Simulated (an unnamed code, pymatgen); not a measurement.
# Powder indexing, worked

Radiation: neutrons of λ = 2.52 Å. One phase. Its formula is Ti3SnPbS2. Its calculated density is 6.13 g/cm³.

The pattern is calculated, not measured: kinematic powder neutron diffraction, constant wavelength, bound coherent scattering lengths of natural elements, Lorentz factor 1/(sin² θ cos θ), nuclear scattering alone (pymatgen; isotropic B of 0.29 Å² (Pb), 0.25 Å² (Sn), 0.45 Å² (Ti) and 0.44 Å² (S)). In this Laue class inequivalent planes fall at the same angle; a line is named by one strong member, which may differ between radiations. Listed are lines of intensity 0.1 or more between 5° and 80°.

| 2θ (°) | d (Å) | I |
| --- | --- | --- |
| 30.063 | 4.8583 | 24.8 |
| 31.306 | 4.6699 | 13.8 |
| 35.220 | 4.1648 | 58.5 |
| 49.838 | 2.9905 | 100.0 |
| 51.478 | 2.9014 | 80.9 |
| 59.308 | 2.5467 | 4.3 |
| 60.042 | 2.5184 | 2.6 |
| 61.496 | 2.4645 | 15.3 |
| 65.316 | 2.3350 | 0.5 |
| 74.469 | 2.0824 | 7.5 |

**Task.** Index the lines, give the cell and say what the absences tell of the space group.

The lines index on hexagonal axes, where 1/d² = 4(h² + hk + k²)/(3a²) + l²/c². Least squares over the listed lines gives 4/(3a²) = 0.037273 and 1/c² = 0.005095 Å⁻².

```
2θ (°)  1/d² obs  hkl  1/d² calc
30.063   0.04237  101    0.04237
31.306   0.04585  003    0.04585
35.220   0.05765  012    0.05765
49.838   0.11182  110    0.11182
51.478   0.11879  104    0.11879
59.308   0.15419  021    0.15419
60.042   0.15767  113    0.15767
61.496   0.16464  015    0.16465
65.316   0.18342  006    0.18342
74.469   0.23061  024    0.23061
```

Cell: a = 5.9810 Å, c = 14.0098 Å; volume 434.0 Å³.

All indices obey -h+k+l=3n, so the lattice is rhombohedrally centred (R). The space group sets no further condition on zones or rows. Absences alone leave R3, R-3, R32, R3m and R-3m; intensities must choose among them.

Z = ρV/(1.6605 M) = 6.13 × 434.0/(1.6605 × 533.64) = 3.00, so Z = 3.

The pattern was computed from this structure, Ti3SnPbS2, R-3m (no. 166):

```
site  atom    x    y       z
  3a    Pb    0    0       0
  3b    Sn  1/3  2/3     1/6
  9e    Ti    0  1/2       0
  6c     S  1/3  2/3  0.8834
```

The structure is made up (other elements in a known structure type) and was relaxed with DFT (r2SCAN) in that symmetry; it need not be stable.

What the underlying runs cost (Ti3SnPbS2), all on 4 threads of Intel Xeon at 2.60GHz (Ice Lake), shared host:

| program | run | level | atoms | k-mesh | cutoff | wall time |
| --- | --- | --- | --- | --- | --- | --- |
| pymatgen | neutron powder pattern | – | – | – | – | 1.6 s |
| unnamed code | cell relaxation | r2SCAN | 7 | 6×6×6 | 500 eV | 40 s |

[Logs are printed without paths, hosts, clocks, repeated set-up lines and the standing remarks that a program may print on its own settings, such as how far it seeks lower states.]

[A formula made up here can match a known compound.]
